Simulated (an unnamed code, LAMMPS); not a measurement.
# How settings change the result for free surface of ionic liquid MMIM+ acetate at 300 K (92 atoms), part 2 of 3

One fixed geometry of free surface of ionic liquid MMIM+ acetate at 300 K (92 atoms) is solved on a ladder of settings. A setting counts as converged where the r.m.s. difference of forces stays under 1 % of the r.m.s. force.

unnamed code; Kohn-Sham DFT, PBE+D3(BJ), PAW (set soft_2), plane waves.

The cell: 28 C, 8 N, 48 H and 8 O. The network of contacts between molecules at the start is that of the classical potential that made the cell. Beside vacuum, support functions can miss their usual error bounds without a warning. Only the Γ point is sampled, in a cell whose shortest periodic width is 9 Å.

So far. Step 4 (Own harder PAW set (930 eV)): Forces differ from the reference by 8.7 meV/Å r.m.s., 1.0 % of their size. It took 1.8 min and 12 cycles; the reference's time can't be set against it, since the two runs asked for unlike analyses.

## Step 5: Support functions high

With localised support functions most steps grow linearly with size, though the diagonalisation grows faster unless the density matrix is cut; this run measures error and cost at this size.

This step: Kohn-Sham DFT, PBE+D3(BJ), PAW (set soft_2), localised support functions (high) (unnamed code).

The input, input.yaml:

```yaml
crystal:
  lattice:
    - [8.89919, 0.0, 0.0]
    - [0.0, 8.89919, 0.0]
    - [0.0, 0.0, 23.65416]
  atoms:
    [... the 92 atom lines of step 3 ...]
kpoints:
  mp_grid: { grid: [1, 1, 1] }
hamiltonian:
  xc: pbe
  dispersion: d3bj
scf:
  occupations: { method: gaussian, width: 0.025 }
  eigensolver: { kind: { support_functions: { accuracy: high } } }
  mixing: { beta: 0.2 }
  max_iter: 150
output:
  forces: true
  populations: true
  dos:
    method: { smearing: { sigma: 0.1 } }
    de: 0.1
    projected: { site_lists: { C: [C], H: [H], "N": ["N"], O: [O] } }
  eigenvalues: true
```

Launch:

```sh
$ dft run input.yaml --threads 4 --pin off --max-ram 8192MiB --backend cpu --events-out ev --progress --plain --runs-dir out
```

Output:

```text
Warning: scf.eigensolver.kind.support_functions: disabling space-group detection — the functions' gradient is summed over unrotated k-points, so no spatial operation reduces the k-mesh or symmetrises the density; time reversal is kept, so that k and −k are solved as one point where they differ and the mesh holds both, and exact exchange and, on two spinor components, a DFT+U term hold to it where the run has them: [...]
Warning: basis.ecutwfc = 631 eV, auto-derived: no grid that the accuracy of the support functions lays serves the files at the lower one that their records recommend; a deck with other species or settings can derive another value
settings of this run that can trade accuracy for cost: scf.eigensolver.kind.support_functions [...]
Engine: dft, aarch64-unknown-linux-gnu
Pseudopotentials: kind: paw
Pseudopotential: C, paw, valence charge 4, recommended cutoff 420 eV (normal), C.paw
Pseudopotential: N, paw, valence charge 5, recommended cutoff 420 eV (normal), N.paw
Pseudopotential: H, paw, valence charge 1, recommended cutoff 420 eV (normal), H.paw
Pseudopotential: O, paw, valence charge 6, recommended cutoff 420 eV (normal), O.paw
[... 5 lines on functional and potentials left out ...]
Error: memory limit exceeded: the `scf loop` phase needs 10.25 GiB against the run's memory maximum of 8.00 GiB; largest carriers: support functions 6.78 GiB, kept support functions 1.12 GiB, density mixer 0.76 GiB, ion tables 0.50 GiB, unmodelled-tail allowance 0.36 GiB; [...]
with nothing else changed it takes a maximum of at least 10.26 GiB, with nothing to spare, and 11.28 GiB leaves up to a tenth: --max-ram 11.28GiB where that set the maximum, else more of the term that did, and with no share typed, where 11.28 GiB is over 0.88 of the host's memory or its container's limit, [...]
```

Run time: 11 s. Hardware: 4 threads of Arm Neoverse N1, shared host; peak memory 0.72 GiB.

The run ended with an error.

The program's message: “Error: memory limit exceeded: the `scf loop` phase needs 10.25 GiB against the run's memory maximum of 8.00 GiB; largest carriers: support functions 6.78 GiB, kept support functions 1.12 GiB, density …”

The refusal is over memory: the job needs 10.25 GiB where 8.00 GiB were allowed.

## Step 6: Support functions high

After the refusal for memory the run is tried again with basis.xc_grid typed, in the hope of saving memory. Against the reference, the basis becomes support functions and the exchange-correlation grid changes.

input.yaml: that of step 5 with these lines changed.

```diff
@@ -25 +25,3 @@
   eigenvalues: true
+basis:
+  xc_grid: 1
```

Output:

```text
Warning: scf.eigensolver.kind.support_functions: disabling space-group detection — the functions' gradient is summed over unrotated k-points, so no spatial operation reduces the k-mesh or symmetrises the density; time reversal is kept, so that k and −k are solved as one point where they differ and the mesh holds both, and exact exchange and, on two spinor components, a DFT+U term hold to it where the run has them: [...]
Warning: basis.ecutwfc = 631 eV, auto-derived: no grid that the accuracy of the support functions lays serves the files at the lower one that their records recommend; a deck with other species or settings can derive another value
Warning: support functions under the default level of basis.xc_grid: at basis.xc_grid: 1 exchange and correlation are summed on fewer points, where forces can miss the bounds of the functions' level; take no difference of energies between a run at 1 and one at another level, and run at basis.xc_grid: [...]
settings of this run that can trade accuracy for cost: scf.eigensolver.kind.support_functions [...]
Engine: dft, aarch64-unknown-linux-gnu
Pseudopotentials: kind: paw
Pseudopotential: C, paw, valence charge 4, recommended cutoff 420 eV (normal), C.paw
Pseudopotential: N, paw, valence charge 5, recommended cutoff 420 eV (normal), N.paw
Pseudopotential: H, paw, valence charge 1, recommended cutoff 420 eV (normal), H.paw
Pseudopotential: O, paw, valence charge 6, recommended cutoff 420 eV (normal), O.paw
[... 5 lines on functional and potentials left out ...]
Error: memory limit exceeded: the `scf loop` phase needs 10.20 GiB against the run's memory maximum of 8.00 GiB; largest carriers: support functions 6.78 GiB, kept support functions 1.12 GiB, density mixer 0.76 GiB, iteration grids 0.46 GiB, unmodelled-tail allowance 0.36 GiB; [...]
with nothing else changed it takes a maximum of at least 10.20 GiB, with nothing to spare, and 11.22 GiB leaves up to a tenth: --max-ram 11.22GiB where that set the maximum, else more of the term that did, and with no share typed, where 11.22 GiB is over 0.88 of the host's memory or its container's limit, [...]
```

Run time: 11 s. Hardware: 4 threads; peak memory 0.68 GiB.

The run ended with an error.

The program's message: “Error: memory limit exceeded: the `scf loop` phase needs 10.20 GiB against the run's memory maximum of 8.00 GiB; largest carriers: support functions 6.78 GiB, kept support functions 1.12 GiB, density …”

The refusal is over memory: the job needs 10.20 GiB where 8.00 GiB were allowed.

## Step 7: Accuracy high

The program's preset is set to high. The cutoff stays at 420 eV, so this doesn't test the plane-wave basis.

This step: Kohn-Sham DFT, PBE+D3(BJ), PAW (set soft_2), plane waves (unnamed code).

input.yaml, the sections that differ from step 6:

```yaml
scf:
  occupations: { method: gaussian, width: 0.025 }
output:
  forces: true
  populations: true
  dos:
    method: { smearing: { sigma: 0.08 } }
    de: 0.1
    projected: { site_lists: { C: [C], H: [H], "N": ["N"], O: [O] } }
  eigenvalues: true
accuracy: high
# crystal, kpoints, hamiltonian: as in step 6
# basis: removed
```

Output:

```text
[...]
Crystal: 92 atoms, lattice volume = 1873.305 Å³
Basis set: ecut = 420 eV, 36623 PW (Γ), exchange–correlation on 144×144×360 points (8 copies of the dense FFT grid, shifted against one another)
Bands: 216, of which v1, the nominal top of the filled ones, is band 124 counted from 1 (123 counted from 0)
Symmetry: 1 space group operations
[...]
k-points: 1
[...]
SCF iter   1: F=—  HF=-15402.554640 eV  |F-HF|=—  |Δ(HF+E_count)|=         —  Δρ=6.63e-3  dr2=1.60e0  ethr=1.77e-3  ⟨swp⟩=6.0  Hψ=1000  notcnv=0  defer=37
[...]
SCF iter   9: F=—  HF=-15402.015845 eV  |F-HF|=—  |Δ(HF+E_count)|=   5.93e-7  Δρ=6.21e-6  dr2=5.89e-7  ethr=7.59e-10  ⟨swp⟩=3.0  Hψ=251  notcnv=0  defer=88
SCF iter  10: F=-15402.015845 eV  HF=-15402.015845 eV  |F-HF|=2.44e-8  |Δ(HF+E_count)|=   1.63e-8  Δρ=1.38e-6  dr2=2.10e-8  ethr=4.03e-11  ⟨swp⟩=22.0  Hψ=1617  notcnv=0
SCF 1 converged in 10 iterations: F = -15402.015845 eV  dr2 = 2.10e-8
[...]
SCF converged after 10 iterations
Free energy (F): -15402.015845 eV
[...]
Internal energy: -15402.015845 eV  (E = F + TS)
E sigma→0 (E₀):  -15402.015845 eV
Fermi energy:    -0.455613 eV
[...]
Σ components = -15402.015845   (vs F -15402.015845, Δ=0.00e0)
--- Forces (eV/Å), atoms counted from 1 ---
  atom   1  C      0.51104313     0.49844691     1.29437260
  atom   2  N      1.07234333    -2.39640422    -0.14955010
  atom   3  C      0.17785045     2.42001849     0.18696074
  atom   4  C     -0.92383676     0.03599795     0.54880765
[...]
atom  92  H      0.15282414    -0.27027620    -0.04583366
  max |Σ_I F_I| component: 3.82e-5 eV/Å
--- Band table (eV) ---
[...]
--- Löwdin populations: 92 sites ---
  site symbol       q [e]
     0      C      4.3725
     1      N      4.9323
     2      C      4.0710
[...]
91      H      0.8124
  spilling = 0.015356 (of n_electrons = 248.000000)
```

Wall time 26 s (4 threads); peak memory 1.8 GiB.

Forces differ from the reference by 0.001 meV/Å r.m.s., 1.0e-4 % of their size. The change had no effect here: energy, forces and cycles are those of the reference.

## Step 8: Functional LDA (no dispersion)

LDA has no gradient correction and tends to overbind. Besides, the dispersion term is dropped.

This step: Kohn-Sham DFT, LDA, PAW (set soft_2), plane waves (unnamed code).

input.yaml, the sections that differ from step 7:

```yaml
hamiltonian:
  xc: lda
output:
  forces: true
  populations: intrinsic
  dos:
    method: { smearing: { sigma: 0.15 } }
    de: 0.1
    projected: { site_lists: { C: [C], H: [H], "N": ["N"], O: [O] } }
  eigenvalues: true
# crystal, kpoints, scf: as in step 7
# accuracy: removed
```

Output:

```text
[...]
Crystal: 92 atoms, lattice volume = 1873.305 Å³
Basis set: ecut = 420 eV, 36623 PW (Γ)
Bands: 216, of which v1, the nominal top of the filled ones, is band 124 counted from 1 (123 counted from 0)
Symmetry: 1 space group operations
[...]
k-points: 1
[...]
SCF iter   1: F=—  HF=-14980.897149 eV  |F-HF|=—  |Δ(HF+E_count)|=         —  Δρ=7.92e-3  dr2=1.56e0  ethr=1.77e-3  ⟨swp⟩=6.0  Hψ=1000  notcnv=0  defer=47
[...]
SCF iter   9: F=—  HF=-14980.317928 eV  |F-HF|=—  |Δ(HF+E_count)|=   5.78e-7  Δρ=7.06e-6  dr2=8.50e-7  ethr=1.14e-9  ⟨swp⟩=3.0  Hψ=249  notcnv=0  defer=88
SCF iter  10: F=-14980.317928 eV  HF=-14980.317928 eV  |F-HF|=3.63e-8  |Δ(HF+E_count)|=   4.12e-8  Δρ=1.97e-6  dr2=5.14e-8  ethr=4.03e-11  ⟨swp⟩=21.0  Hψ=1649  notcnv=0
SCF 1 converged in 10 iterations: F = -14980.317928 eV  dr2 = 5.14e-8
[...]
SCF converged after 10 iterations
Free energy (F): -14980.317928 eV
[...]
Internal energy: -14980.317928 eV  (E = F + TS)
E sigma→0 (E₀):  -14980.317928 eV
Fermi energy:    -0.713673 eV
[...]
Σ components = -14980.317928   (vs F -14980.317928, Δ=0.00e0)
--- Forces (eV/Å), atoms counted from 1 ---
  atom   1  C      0.89892008     1.17101068     1.63177727
  atom   2  N      1.09545391    -2.26915781     0.09099491
  atom   3  C      1.03150091     2.03234273     0.06522055
  atom   4  C     -0.71074144    -0.75576383     0.13073629
[...]
atom  92  H      0.11505517    -0.26535277    -0.06275838
  max |Σ_I F_I| component: 9.90e-4 eV/Å
--- Band table (eV) ---
[...]
--- intrinsic populations: 92 sites ---
  site symbol       q [e]
     0      C      4.4919
     1      N      4.9764
     2      C      4.1465
[...]
91      H      0.8148
  spilling = -0.000000 (of n_electrons = 248.000000)
```

Run time: 24 s. Hardware: 4 threads; peak memory 1.4 GiB.

Keys that differ from the reference: hamiltonian.dispersion removed and hamiltonian.xc = "lda".

Forces differ from the reference by 297 meV/Å r.m.s., 35 % of their size; the gap by +0.084 eV.

## Step 9: Isolated slab (cell lengthened by the program)

Periodic images along the normal couple through the vacuum; this run cuts them off.

This step: Kohn-Sham DFT, PBE+D3(BJ), PAW (set soft_2), plane waves (unnamed code).

input.yaml: that of step 8 with these lines changed.

```diff
@@ -7,2 +7,3 @@
     [... the 92 atom lines of step 3 ...]
+  periodic: [true, true, false]
 kpoints:
@@ -10,3 +11,4 @@
 hamiltonian:
-  xc: lda
+  xc: pbe
+  dispersion: d3bj
 scf:
@@ -15,3 +17,3 @@
   forces: true
-  populations: intrinsic
+  populations: true
   dos:
@@ -21 +23,4 @@
   eigenvalues: true
+  write_density: true
+  write_potential: true
+  volumetric_format: npy
```

Output:

```text
Warning: crystal.periodic: the lattice vector that does not repeat stood 0.000° off the slab's normal, 23.654 Å along it as the deck builds it. The run solves the slab on a vector along the normal, 54.724 Å long, with every atom where it was (on the deck's vector they left 8.19 Å outside them, and the widest stretch free of ions among them is 0.99 Å). [...]
crystal.periodic: the lattice vector that does not repeat stood 0.000° off the slab's normal, 23.654 Å along it as the deck builds it. The run solves the slab on a vector along the normal, 54.724 Å long, with every atom where it was (on the deck's vector they left 8.19 Å outside them, [...]
[...]
Crystal: 92 atoms, lattice volume = 4333.864 Å³
Basis set: ecut = 420 eV, 84511 PW (Γ), exchange–correlation on 120×120×750 points (8 copies of the dense FFT grid, shifted against one another)
Bands: 216, of which v1, the nominal top of the filled ones, is band 124 counted from 1 (123 counted from 0)
Symmetry: 1 space group operations
[...]
k-points: 1
[...]
SCF iter   1: F=—  HF=-15402.565187 eV  |F-HF|=—  |Δ(HF+E_count)|=         —  Δρ=4.34e-3  dr2=1.62e0  ethr=1.77e-3  ⟨swp⟩=8.0  Hψ=1213  notcnv=0  defer=42
[...]
SCF iter   9: F=—  HF=-15401.996422 eV  |F-HF|=—  |Δ(HF+E_count)|=   9.35e-7  Δρ=4.18e-6  dr2=5.76e-7  ethr=1.12e-9  ⟨swp⟩=3.0  Hψ=253  notcnv=0  defer=87
SCF iter  10: F=-15401.996422 eV  HF=-15401.996422 eV  |F-HF|=2.91e-8  |Δ(HF+E_count)|=   7.87e-8  Δρ=1.72e-6  dr2=7.62e-8  ethr=4.03e-11  ⟨swp⟩=35.0  Hψ=2719  notcnv=0
SCF 1 converged in 10 iterations: F = -15401.996422 eV  dr2 = 7.62e-8
[...]
SCF converged after 10 iterations
Free energy (F): -15401.996422 eV
[...]
Internal energy: -15401.996422 eV  (E = F + TS)
E sigma→0 (E₀):  -15401.996422 eV
Fermi energy:    -3.144327 eV
[...]
Σ components = -15401.996422   (vs F -15401.996422, Δ=0.00e0)
--- Forces (eV/Å), atoms counted from 1 ---
  atom   1  C      0.51395840     0.50013941     1.29931243
  atom   2  N      1.06996915    -2.39722124    -0.15496535
  atom   3  C      0.17727120     2.42145075     0.18578467
  atom   4  C     -0.92045322     0.03523334     0.54779755
[...]
atom  92  H      0.15503555    -0.27210148    -0.04459803
  max |Σ_I F_I| component: 7.40e-5 eV/Å
--- Band table (eV) ---
[...]
° read free of the cell's end (the report's vacuum.weakly_bound_levels)
  °? not known for the slab's own: over its row's bound_up_to_ev there, or no deeper under its free states than its continued_xc_part_ev in size
--- Löwdin populations: 92 sites ---
  site symbol       q [e]
     0      C      4.3726
     1      N      4.9327
     2      C      4.0707
[...]
91      H      0.8119
  spilling = 0.015360 (of n_electrons = 248.000000)
```

It took 67 s on 4 threads; peak memory 3.3 GiB.

The program notes that it set the height of the cell itself.

Forces differ from the reference by 7.3 meV/Å r.m.s., 0.86 % of their size; the energy by +0.21 meV/atom and the gap by -0.21 eV. It took 67 s and 10 cycles; the reference's time can't be set against it, since the two runs asked for unlike analyses.

Numbers from this run:

| Property | Result |
| --- | --- |
| free energy | -15401.9964 eV |
| free energy per atom | -167.4130 eV/atom |
| SCF cycles | 10 |
| r.m.s. force component | 0.8404 eV/Å |
| longest force | 2.989 eV/Å |
| Fermi energy | -3.144 eV |
| gap (highest filled to lowest empty level) | 2.088 eV |
| potential 4.5 Å over the upper face | 3.483 eV |
| potential 4.5 Å under the lower face | 2.806 eV |
| spilling of the projection | 0.01536 |

Length of the force by element:

```
element  coordination  atoms  mean length of the force (eV/Å)  spread  least  most
      C           all     28                             1.65   0.759  0.410  2.99
      H           all     48                             1.08   0.622  0.316  2.79
      N           all      8                             1.50   0.705  0.444  2.63
      O           all      8                            0.845   0.374  0.245  1.29
```

Löwdin charges by element (they lack the spilled electrons, 0.041 e an atom on average):

```csv
element,coordination,atoms,mean charge (e),spread,least,most
C,all,28,-0.102,0.332,-0.562,0.570
H,all,48,0.226,0.0262,0.165,0.269
N,all,8,0.0626,0.009,0.0501,0.0797
O,all,8,-0.583,0.0092,-0.595,-0.566
```

States in the cell by windows of 1 eV, zero at the Fermi level; the larger projections on atomic orbitals stand beside the total:

```
from (eV)  to (eV)  total   C p  H s   O p  N p  C s
      -14      -13    8.8   2.2  1.6   0.0  2.0  2.5
      -13      -12    8.6   3.3  1.4   0.0  1.5  1.8
      -12      -11    4.6   1.9  1.1   0.0  0.5  0.9
      -11      -10    7.9   3.5  1.7   0.0  1.6  0.8
      -10       -9   12.7   6.0  2.0   0.0  4.0  0.4
       -9       -8   36.2  17.3  7.5   1.6  6.2  1.8
       -8       -7   16.9   9.5  4.3   1.0  1.0  0.3
       -7       -6   34.1  17.6  7.6   5.7  1.1  0.1
       -6       -5   10.6   3.4  1.5   4.8  0.2  0.0
       -5       -4   16.2   5.9  2.5   3.2  4.4  0.0
       -4       -3    6.8   6.2  0.1   0.2  0.4  0.0
       -3       -2    5.5   0.2  0.0   5.2  0.0  0.0
       -2       -1   17.3   1.4  0.2  15.1  0.0  0.3
       -1        0    1.3   0.1  0.0   1.2  0.0  0.0
        0        1    0.5   0.3  0.0   0.0  0.2  0.0
        1        2   12.9   6.6  1.5   0.1  2.8  0.4
        2        3   12.8   3.8  2.3   0.1  0.7  0.8
        3        4   29.8   4.5  5.2   1.3  0.3  1.5
        4        5   42.0   5.9  6.4   1.4  0.6  1.7
```

Between -25 and -14 eV lie 60 more states.

The levels nearest the highest filled one (over half full), pooled over k-points and spins:

```csv
level less the highest filled one (eV),occupation
-0.484,2
-0.460,2
-0.287,2
-0.123,2
-0.115,2
0,2
2.09,0
2.31,0
2.40,0
2.48,0
2.66,0
2.86,0
```

Planar average of the electrostatic potential energy along the normal, with the Fermi level as zero, after a running mean with a triangular window 4 Å wide at its base:

```
height (Å)  potential energy (eV)
       0.0                   2.81
       1.6                   2.80
       3.1                   2.48
       4.7                   0.14
       6.3                  -0.99
       7.7                   0.37
       9.3                  -1.38
      10.9                  -0.02
      12.4                   0.02
      14.0                  -1.85
      15.6                  -1.48
      17.2                  -0.16
      18.7                   2.13
      20.3                   3.27
      21.9                   3.48
      23.3                   3.48
      25.0                   3.48
      26.6                   3.48
      28.0                   3.48
      29.6                   3.48
      31.2                   3.48
      32.7                   3.48
      34.3                   3.48
      35.9                   3.48
      37.4                   3.44
      39.0                   3.08
      40.6                   2.82
      42.2                   2.81
      43.6                   2.81
      45.2                   2.81
      46.8                   2.81
      48.3                   2.81
      49.9                   2.81
      51.5                   2.81
      53.0                   2.81
      54.6                   2.81
```

(Continued in part 3 of 3.)

[Logs are printed without paths, hosts, clocks, repeated set-up lines and the standing remarks that a program may print on its own settings, such as how far it seeks lower states.]

[Hosts, paths, dates, database ids (printed as entryN), source tags and the programs' standing remarks are cut or masked in the printed files.]
